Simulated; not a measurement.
# What other settings do to the phonons of Li2PtSe2 (built on the sites of a database entry of Rb2PdSe2)

Wanted: the effect of changed and faulty phonon settings on Li2PtSe2 (built on the sites of a database entry of Rb2PdSe2).

Program: an electronic-structure code. Level of theory: DFT PBEsol, scalar-relativistic, plane waves, PAW. Results are calculated unless marked as measured.

The structure was built from a prototype and need not be the compound's stable phase.

**1. The starting structure**

It takes space group Immm (No. 71, orthorhombic). Conventional cell: a = 3.593 Å, b = 6.714 Å, c = 7.869 Å, α = 90.00°, β = 90.00°, γ = 90.00°. Li has 6 Se at 2.74 to 3.03 Å and 2 Pt at 2.81 Å nearest. Nearest to Pt lie 4 Se at 2.46 Å. Nearest to Se lie 2 Pt at 2.46 Å and 6 Li at 2.74 to 3.03 Å. Farther neighbours and most contacts between anions are not listed.

**2. Linear response at the zone centre**

The cell comes from relaxations at this level that are not shown. The zone centre is the only wavevector solved here; it holds the modes that light can see, as far as symmetry allows. No field response is asked, since the mesh shows no gap.

File input.yaml:

```yaml
crystal:
  lattice:
    - [-1.7963689909, 3.3570653113, 3.9347253246]
    - [1.7963689909, -3.3570653113, 3.9347253246]
    - [1.7963689909, 3.3570653113, -3.9347253246]
  atoms:
    - { symbol: Li, position: [0.7248885453, 0.2248885453, 0.5] }
    - { symbol: Li, position: [0.2751114547, 0.7751114547, 0.5] }
    - { symbol: Pt, position: [0.0, 0.0, 0.0] }
    - { symbol: Se, position: [0.2500564852, 0.5, 0.7500564852] }
    - { symbol: Se, position: [0.7499435148, 0.5, 0.2499435148] }
kpoints:
  mp_grid: { grid: [12, 12, 12] }
hamiltonian:
  xc: pbesol
scf:
  occupations: { method: methfessel_paxton, width: 0.2 }
output:
  eigenvalues: true
phonons:
  method: dfpt
```

Started as:

```
$ dft run input.yaml --threads 8 --pin off --max-ram 14336MiB --backend cpu --events-out ev --progress --plain --runs-dir out
```

Numbers of over 12 decimals in the logs are rounded to 6 here.

What it wrote:

```text
zone centre: on kpoints.mp_grid the ground state, and the responses unless they are solved on pairs of k-points, stand on 476 of the mesh's 1728 k-points, reduced under 2 symmetry operations, with k and −k counted as one. Each operation leaves every solved displacement unchanged or reverses it
Engine: dft, x86_64-unknown-linux-gnu
Pseudopotentials: kind: paw
Pseudopotential: Li, paw, valence charge 3, recommended cutoff 420 eV (normal), Li.paw
Pseudopotential: Pt, paw, valence charge 18, recommended cutoff 420 eV (normal), Pt.paw
Pseudopotential: Se, paw, valence charge 16, recommended cutoff 420 eV (normal), Se.paw
Functional definition: PBEsol
  exchange = pbesol_x
  correlation = pbesol_c
Crystal: 5 atoms, lattice volume = 94.914 Å³
Basis set: ecut = 420 eV, 1849 PW (Γ), exchange–correlation on 80×80×80 points (8 copies of the dense FFT grid, shifted against one another)
Bands: 34, of which v1, the nominal top of the filled ones, is band 28 counted from 1 (27 counted from 0)
Symmetry: 8 space group operations
k-points: 476 of 1728 (irreducible under 2 space group operations, time reversal used)
Non-local potential: Li, projectors of the file, l = 0: 3, l = 1: 2, l = 2: 1
Non-local potential: Pt, projectors of the file, l = 0: 3, l = 1: 2, l = 2: 2, l = 3: 1
Non-local potential: Se, projectors of the file, l = 0: 2, l = 1: 2, l = 2: 3, l = 3: 1
PAW form: soft (Blöchl's): semilocal exchange-correlation on the pseudo side does not see the compensation charge
PAW frozen core: Pt, regenerated for the run's functional, and the local potential with it (the file was generated under x = pbe(κ = 0.804, μ = 0.219515), c = pbe(β = 0.066725))
PAW frozen core: Se, regenerated for the run's functional, and the local potential with it (the file was generated under x = pbe(κ = 0.804, μ = 0.219515), c = pbe(β = 0.066725))
PAW one-centre angular grid: Li, 110 points (default); XC on 64 Gauss nodes
PAW one-centre angular grid: Pt, 590 points (default); XC on 64 Gauss nodes
PAW one-centre angular grid: Se, 590 points (default); XC on 64 Gauss nodes
Initial density: superposition of atomic densities (neutral atoms: chi_scale 0, normalization atom), corrected by the library's trained network
Initial wavefunctions: pseudopotential atomic-orbital guess
Functional: x = pbesol(κ = 0.804, μ = 0.123457), c = pbesol(β = 0.046)
SCF iter   1: F=—  HF=-23642.073727 eV  |F-HF|=—  |Δ(HF+E_count)|=         —  Δρ=3.10e-3  dr2=1.05e-2  ethr=1.77e-3  ⟨swp⟩=5.3  Hψ=60148  notcnv=0
preconditioner: auto → Kerker (q_TF=auto, 2.499 Å⁻¹)  [metal: Δε(μ)=0.044 eV  Ē_g=9.068 eV  σ=0.200 eV  W_gap=0.18  n_scr=20 (ndim 8)  ℏωp=18.7 eV  f_vac=0.006  D(μ)=0.22/eV (n_scr^D=0)]
SCF iter   2: F=—  HF=-23642.072531 eV  |F-HF|=—  |Δ(HF+E_count)|=   1.20e-3  S|Δr|=    0.00e0  Δρ=1.76e-3  dr2=4.26e-3  ethr=1.88e-5  ⟨swp⟩=2.3  Hψ=25925  notcnv=0
SCF iter   3: F=—  HF=-23642.071576 eV  |F-HF|=—  |Δ(HF+E_count)|=   9.55e-4  S|Δr|=    0.00e0  Δρ=5.91e-4  dr2=1.12e-3  ethr=7.61e-6  ⟨swp⟩=2.0  Hψ=20811  notcnv=0
SCF iter   4: F=—  HF=-23642.071346 eV  |F-HF|=—  |Δ(HF+E_count)|=   2.30e-4  S|Δr|=    0.00e0  Δρ=2.91e-4  dr2=2.13e-4  ethr=2.00e-6  ⟨swp⟩=2.2  Hψ=20997  notcnv=0
SCF iter   5: F=—  HF=-23642.071308 eV  |F-HF|=—  |Δ(HF+E_count)|=   3.83e-5  S|Δr|=    0.00e0  Δρ=1.13e-4  dr2=2.06e-5  ethr=3.80e-7  ⟨swp⟩=2.6  Hψ=27370  notcnv=0
SCF iter   6: F=—  HF=-23642.071307 eV  |F-HF|=—  |Δ(HF+E_count)|=   1.05e-6  S|Δr|=    0.00e0  Δρ=4.94e-5  dr2=3.32e-6  ethr=3.68e-8  ⟨swp⟩=2.0  Hψ=26949  notcnv=0
SCF iter   7: F=—  HF=-23642.071307 eV  |F-HF|=—  |Δ(HF+E_count)|=   5.50e-7  S|Δr|=    0.00e0  Δρ=1.78e-5  dr2=3.80e-7  ethr=5.93e-9  ⟨swp⟩=2.0  Hψ=26947  notcnv=0
SCF iter   8: F=—  HF=-23642.071307 eV  |F-HF|=—  |Δ(HF+E_count)|=   9.80e-8  S|Δr|=    0.00e0  Δρ=5.32e-6  dr2=3.80e-8  ethr=6.78e-10  ⟨swp⟩=2.2  Hψ=21383  notcnv=0
SCF iter   9: F=—  HF=-23642.071307 eV  |F-HF|=—  |Δ(HF+E_count)|=   1.68e-8  S|Δr|=    0.00e0  Δρ=1.29e-6  dr2=2.02e-9  ethr=6.79e-11  ⟨swp⟩=2.0  Hψ=21124  notcnv=0
SCF iter  10: F=—  HF=-23642.071307 eV  |F-HF|=—  |Δ(HF+E_count)|=   1.20e-9  S|Δr|=    0.00e0  Δρ=4.28e-7  dr2=1.97e-10  ethr=3.61e-12  ⟨swp⟩=2.0  Hψ=20510  notcnv=0
SCF iter  11: F=—  HF=-23642.071307 eV  |F-HF|=—  |Δ(HF+E_count)|=  4.73e-11  S|Δr|=    0.00e0  Δρ=9.58e-8  dr2=1.33e-11  ethr=1.00e-12  ⟨swp⟩=1.1  Hψ=15560  notcnv=0
SCF iter  12: F=-23642.071307 eV  HF=-23642.071307 eV  |F-HF|=7.28e-12  |Δ(HF+E_count)|=  3.64e-12  S|Δr|=    0.00e0  Δρ=3.77e-8  dr2=2.03e-12  ethr=1.00e-12  ⟨swp⟩=8.8  Hψ=75647  notcnv=0
SCF 1 converged in 12 iterations: F = -23642.071307 eV  dr2 = 2.03e-12
  greatest PAW one-centre occupation: 1.000 electrons in one spin orbital (limit 2), on the Se atom at site 4 (counted from 0), in its partial waves of l = 2
DFPT response loops at Γ: preconditioner auto → Kerker (q_TF=auto, 2.499 Å⁻¹) (partly filled bands, converged f_vac=0.008); β = 1.00, the filter's whole step (`scf.mixing.beta` (0.50) is not read by the response loops under this deck's `scf.mixing.preconditioner`; to damp them name `kerker` or `kerker_dos`, under which they read `scf.mixing.beta`, and type it under 1.00, their step now; both keys bind the ground state too); Broyden in place of MSR1
SCF converged after 12 iterations
Stability not checked: this state was not tested for a lower state beside it, because cold or Methfessel-Paxton smearing, or corrected tetrahedra, fill the levels in a way that the test cannot read (fill_not_monotonic; see scf.lower_state_search)
Free energy (F): -23642.071307 eV
Harris-Foulkes:  -23642.071307 eV  (|F-HF|=7.28e-12)
Internal energy: -23642.073611 eV  (E = F + TS)
E sigma→0 (E₀):  -23642.071883 eV
Entropy (-TS):   0.002303 eV (0.461 meV/atom)
Fermi energy:    8.522831 eV
--- Per-component energies (eV) ---
  E_band       = -1286.801929
  E_kinetic    = 922.094498
  E_local      = -8429.743923  (includes V_loc(G=0)·N_el)
  E_nonlocal   = -1047.591496
  E_hartree    = 3838.700823
  E_xc         = -489.422226
  E_vxc        = -527.714357  (∫ρ·V_xc dr)
  E_paw        = -13092.559314  (= ΣΔE_a)
  E_vpaw       = 118.752803  (= ΣTr[D̂ρ^β])
  E_aug_tail   = -0.001100  (compensation charges beyond the density's cutoff)
  E_ewald      = -5345.854756
  E_core_change = 2.303882  (= ΣΔE_core)
  E_smearing   = 0.002303  (= −TS)
  E_closure    = -0.000000  (closes the sum)
  Σ components = -23642.071307   (vs F -23642.071307, Δ=0.00e0)
--- Band table (eV; the first three rows and the last of 476) ---
  k-point 0: bands = [... 24 lower, 6.0364, 7.1290, 7.7089, 7.9433, 10.1645, 10.8635, 11.0512, 13.8941, ... 2 higher]
  k-point 1: bands = [... 24 lower, 6.5067, 6.9574, 7.6712, 7.8723, 10.2648, 10.5074, 11.3427, 14.0181, ... 2 higher]
  k-point 2: bands = [... 24 lower, 6.6644, 7.0513, 7.5584, 7.6764, 9.6796, 10.5224, 12.1288, 13.3180, ... 2 higher]
  k-point 475: bands = [... 24 lower, 6.0431, 6.7854, 8.0032, 8.6432, 11.2250, 11.5046, 11.8160, 13.2594, ... 2 higher]
--- Phonons (Γ-DFPT): 9 representative perturbations + reference, on 476 of 1728 k-points (Σ response iterations 33) ---
  k mesh reduced under 2 symmetry operations, with k and −k counted as one. Each operation leaves every solved displacement unchanged or reverses it
  ASR residual: 2.272e-5 → 0.000e0 eV/Å²; symmetrization residual: 1.191e-6 eV/Å²
  ASR residual per site (eV/Å²): 8.76e-6 8.76e-6 2.27e-5 1.26e-5 1.26e-5
  Γ frequencies (cm⁻¹): 0.00 0.00 0.00 23.19 40.40 84.70 108.28 119.20 127.87 174.05 206.05 208.44 224.24 266.55 287.30
  non-analytic LO–TO correction: not included (Born effective charges unavailable; polar crystals: no LO–TO splitting at Γ)
```

Run time: 3 min. Hardware: 8 threads of Intel Xeon Platinum 8375C at 2.90GHz (Ice Lake), shared host; peak memory 4.6 GiB; 21 min of CPU time.

Reading the cycles: dr2 is the Hartree energy of the density residual (eV), the measure of convergence; HF is the Harris–Foulkes estimate of the energy, which meets the free energy F at convergence.

Numbers from this step:

```
volume per atom                                         : 18.98 Å³
gap on the k-mesh                                       : 0 eV
sum-rule residual before enforcement                    : 2.27e-5 eV/Å²
point group                                             : mmm
highest optical mode at the zone centre (no LO-TO term) : 287.3 cm⁻¹
lowest optical zone-centre mode                         : 23.19 cm⁻¹
```

Patterns of degenerate modes are one choice out of their space. Modes at Γ, with each element's share of the kinetic energy:

```csv
mode,frequency (cm⁻¹),symmetry,Li %,Pt %,Se %
1,0.0,acoustic,4,53,43
2,0.0,acoustic,4,53,43
3,0.0,acoustic,4,53,43
4,23.2,B3g,35,0,65
5,40.4,B2u,96,3,1
6,84.7,B3u,92,0,8
7,108.3,B1u,1,46,52
8,119.2,B2g,100,0,0
9,127.9,B3g,65,0,35
10,174.1,B1g,0,0,100
11,206.1,Ag,3,0,97
12,208.4,B2u,0,44,56
13,224.2,B3u,4,47,49
14,266.6,B1u,95,0,5
15,287.3,Ag,97,0,3
```

Displacements in mode 4 (23.2 cm⁻¹), the largest set to 1:
```
Li1  0.00  1.00  0.00
Li2  0.00 -1.00  0.00
Pt3  0.00  0.00  0.00
Se4  0.00  0.00  0.41
Se5  0.00  0.00 -0.41
```

Displacements in mode 10 (174.1 cm⁻¹), the largest set to 1:
```
Li1  0.00  0.00  0.00
Li2  0.00  0.00  0.00
Pt3  0.00  0.00  0.00
Se4  1.00  0.00  0.00
Se5 -1.00  0.00  0.00
```

Before it was imposed, the acoustic sum rule was missed by 2.3e-5 eV/Å². Small misses are needed for a sound result but don't prove that mesh and cutoff are converged. The lowest optical mode is real, 23.2 cm⁻¹.

**3. Test: the unrelaxed cell**

The change under test: the unrelaxed cell. Away from rest the second derivatives are not those of a minimum. Against the base run the input also has a 2×2×2 q mesh and a cap on SCF iterations.

File input.yaml:

```yaml
crystal:
  lattice:
    - [-1.46023, 2.94017, 3.90015]
    - [1.46023, -2.94017, 3.90015]
    - [1.46023, 2.94017, -3.90015]
  atoms:
    - { symbol: Li, position: [0.69403938, 0.19403938, 0.5] }
    - { symbol: Li, position: [0.30596062, 0.80596062, 0.5] }
    - { symbol: Pt, position: [0.0, 0.0, 0.0] }
    - { symbol: Se, position: [0.2127809, 0.5, 0.7127809] }
    - { symbol: Se, position: [0.7872191, 0.5, 0.2872191] }
kpoints:
  mp_grid: { grid: [12, 12, 12] }
hamiltonian:
  xc: pbesol
scf:
  occupations: { method: methfessel_paxton, width: 0.2 }
  max_iter: 70
output:
  eigenvalues: true
phonons:
  method: dfpt
  qmesh: [2, 2, 2]
  temperatures: { t_max: 1000, t_step: 50 }
  qpath:
    path:
      - [[0.0, 0.0, 0.0], [0.5, 0.5, -0.5], [0.30210774, 0.69789226, -0.30210774]]
      - [[-0.30210774, 0.30210774, 0.30210774], [0.0, 0.0, 0.0], [0.43198297, -0.43198297, 0.43198297]]
      - [[0.56801703, 0.43198297, -0.43198297], [0.5, 0.5, -0.5]]
      - [[0.0, 0.0, 0.0], [0.0, 0.5, 0.0], [0.25, 0.25, 0.25], [0.5, 0.0, 0.0], [0.0, 0.0, 0.0], [0.0, 0.0, 0.5], [0.25, 0.25, 0.25]]
    npoints: 10
```

What it wrote:

```text
Warning: phonons: the dynamical matrix that this run interpolates holds no multipole term above the dipole-dipole one, and a site of this crystal is no centre of inversion, so its interpolated transverse optical and acoustic branches and sound speeds can stay off near Gamma, and the density of states and the thermodynamics with them. What a run solves at a wave vector of phonons.qpoints, Gamma apart, where the deck admits one, is free of this, and under fd what a larger phonons.supercell samples
[...]
Crystal: 5 atoms, lattice volume = 66.978 Å³
Basis set: ecut = 420 eV, 1309 PW (Γ), exchange–correlation on 72×72×72 points (8 copies of the dense FFT grid, shifted against one another)
Bands: 34, of which v1, the nominal top of the filled ones, is band 28 counted from 1 (27 counted from 0)
Symmetry: 8 space group operations
k-points: 280 of 1728
[...]
SCF iter   1: F=—  HF=-23625.531097 eV  |F-HF|=—  |Δ(HF+E_count)|=         —  Δρ=8.41e-3  dr2=3.97e-2  ethr=1.77e-3  ⟨swp⟩=5.8  Hψ=39591  notcnv=0
[...]
SCF iter  12: F=-23625.520773 eV  HF=-23625.520773 eV  |F-HF|=0.00e0  |Δ(HF+E_count)|=  1.46e-11  S|Δr|=    0.00e0  Δρ=9.73e-8  dr2=6.59e-12  ethr=1.00e-12  ⟨swp⟩=9.3  Hψ=52187  notcnv=0
SCF 1 converged in 12 iterations: F = -23625.520773 eV  dr2 = 6.59e-12
[...]
iter 1 solved again at ethr=3.21e-7 eV; its pass at ethr=3.10e-3 eV (dr2=1.80e-4 eV) is discarded
SCF iter   1: F=—  HF=-23625.520772 eV  |F-HF|=—  |Δ(HF+E_count)|=         —  Δρ=3.89e-7  dr2=3.51e-11  ethr=3.21e-7  ⟨swp⟩=3.0  Hψ=65454  notcnv=0
eigensolver tolerance schedule: the retry pair's looser diagonalisation over-reported the residual by 5115966.71 of it (diagonalisation noise at an unbounded share of the residual, at the tolerance the schedule requests for it); recorded, not acted on — ethr = c·dr2/N_el stays at c = 1.0e-1
[...]
SCF iter   2: F=—  HF=-23625.520773 eV  |F-HF|=—  |Δ(HF+E_count)|=   1.02e-6  S|Δr|=    0.00e0  Δρ=1.93e-7  dr2=1.00e-11  ethr=1.00e-12  ⟨swp⟩=3.5  Hψ=24732  notcnv=0
SCF iter   3: F=-23625.520773 eV  HF=-23625.520773 eV  |F-HF|=1.46e-11  |Δ(HF+E_count)|=  3.64e-12  S|Δr|=    0.00e0  Δρ=1.41e-7  dr2=6.19e-12  ethr=1.00e-12  ⟨swp⟩=4.8  Hψ=28949  notcnv=0
SCF 2 converged in 3 iterations: F = -23625.520773 eV  dr2 = 6.19e-12
phonons: the bands overlap, so this run is a metal and interpolates without the dipole-dipole term. If the crystal is really an insulator or semiconductor, its LO-TO splitting is missing
NSCF: frozen V_eff on 280 k-points
WARN: eigensolver did not converge (k=234): 1 band(s) unlocked after 20 sweeps at ethr=1.78e-12 eV (storage-precision floor; scheduled 1.00e-12 eV) (lowest unlocked band 33, counted from 0; max residual 3.34e-6 eV among the unlocked bands, 3.34e-6 eV over every band; other slots of this pass that fall short are told together in one closing line; warning suppressed until the next SCF loop or pass starts)
[...]
DFPT response loops at q = (0, 0, 0) (fractional): preconditioner auto → Kerker (q_TF=auto, 2.648 Å⁻¹) (partly filled bands, converged f_vac=0.000); β = 1.00, the filter's whole step (`scf.mixing.beta` (0.50) is not read by the response loops under this deck's `scf.mixing.preconditioner`; to damp them name `kerker` or `kerker_dos`, under which they read `scf.mixing.beta`, and type it under 1.00, their step now; both keys bind the ground state too); Broyden in place of MSR1
[...]
SCF converged after 12 iterations
[...]
Free energy (F): -23625.520773 eV
[...]
Internal energy: -23625.520959 eV  (E = F + TS)
E sigma→0 (E₀):  -23625.520819 eV
Entropy (-TS):   0.000186 eV (0.037 meV/atom)
Fermi energy:    15.031884 eV
[...]
--- Band table (eV; the first three rows and the last of 280) ---
  k-point 0: bands = [... 24 lower, 10.3866, 13.5031, 13.8085, 13.8387, 15.7447, 17.6512, 20.8926, 21.5773, ... 2 higher]
  k-point 1: bands = [... 24 lower, 10.2961, 13.3554, 13.4373, 14.0259, 15.8482, 17.6756, 19.6075, 21.3857, ... 2 higher]
  k-point 2: bands = [... 24 lower, 10.9370, 12.5659, 13.2314, 14.2650, 16.1272, 17.4064, 17.9152, 21.6403, ... 2 higher]
  k-point 279: bands = [... 24 lower, 9.9932, 13.5941, 13.9586, 15.4179, 16.9497, 17.7660, 20.4288, 20.7413, ... 2 higher]
--- Phonons (Γ-DFPT): 9 representative perturbations + reference (Σ response iterations 31) ---
  ASR residual: 6.322e-5 → 0.000e0 eV/Å²; symmetrization residual: 4.407e-7 eV/Å²
  ASR residual per site (eV/Å²): 2.10e-5 2.10e-5 6.32e-5 1.76e-5 1.76e-5
[...]
--- Phonons (arbitrary-q DFPT): 5 irreducible q on the 2×2×2 mesh ---
  q = [0.0000, 0.0000, 0.0000] (star 1, of the zone-centre solve; hermiticity 5.29e-9, symmetrization 2.29e-14): -318.82 -279.51 -0.00 -0.00 -0.00 158.89 168.28 210.32 237.07 333.16 365.59 555.57 560.20 601.99 718.46
  q = [0.0000, 0.0000, -0.5000] (star 2, 9 solved perturbations in 4284 linear systems a pass and spin channel, the states on 868 of 1728 k-point pairs; hermiticity 6.56e-8, symmetrization 3.25e-8): -277.76 -246.33 -235.02 -219.48 58.69 205.15 215.84 303.08 320.27 329.72 354.72 476.37 610.14 711.36 732.07
[...]
q = [0.0000, -0.5000, -0.5000] (star 2, 9 solved perturbations on 476 of 1728 k-point pairs; hermiticity 6.44e-9, symmetrization 2.72e-14): -317.71 -273.35 -31.01 46.87 92.35 164.94 168.44 230.31 252.40 349.23 370.36 548.17 561.53 603.83 714.56
[...]
sum rule: each row above includes the acoustic sum rule's correction from the zone centre's row sums; it moved no ω² by more than (0.91 cm⁻¹)²
  mesh force constants: q→R imaginary residual 1.52e-17; ASR residual 6.322e-5 → 0.000e0 eV/Å²; symmetrization residual 2.842e-14 eV/Å²
  interpolated dispersion: 114 rows × 15 modes
  density of states and harmonic sums: on the 14×22×24 q-mesh, interpolated from the force constants of a 2×2×2 supercell (no non-analytic term)
  largest difference from the sums on the solved wave vectors: F 5.55e-2 eV, S 6.12e-5 and C_V 2.84e-5 eV/K
  zero-point energy: 0.262285 eV/cell   skipped modes (ω ≤ 0): 13541, of them read as no rigid motion or as one in doubt: 13538 (3.690e0 modes/cell left out, lowest -318.82 cm⁻¹)   left out of the sums: 2.46e-1 of the cell's modes: C_V's classical limit lies that fraction below 3 k_B per atom; for a crystal, a wire or a layer, F and S can be off by more, and a phonons.interpolated_qmesh denser along its periods is the remedy for the sampling
```

Elapsed: 9 min, on 8 threads; peak memory 4.2 GiB.

The run finished. A setting was moved off its sound value on purpose, so it serves as a test and not as the result.

The fault put into the input: phonons at the unrelaxed input cell.

(Continued in part 2 of 2.)

[Logs are printed without paths, hosts, clocks, repeated set-up lines and the standing remarks that a program may print on its own settings, such as how far it seeks lower states.]

[Hosts, paths, dates, database ids (printed as entryN), source tags and the programs' standing remarks are cut or masked in the printed files.]
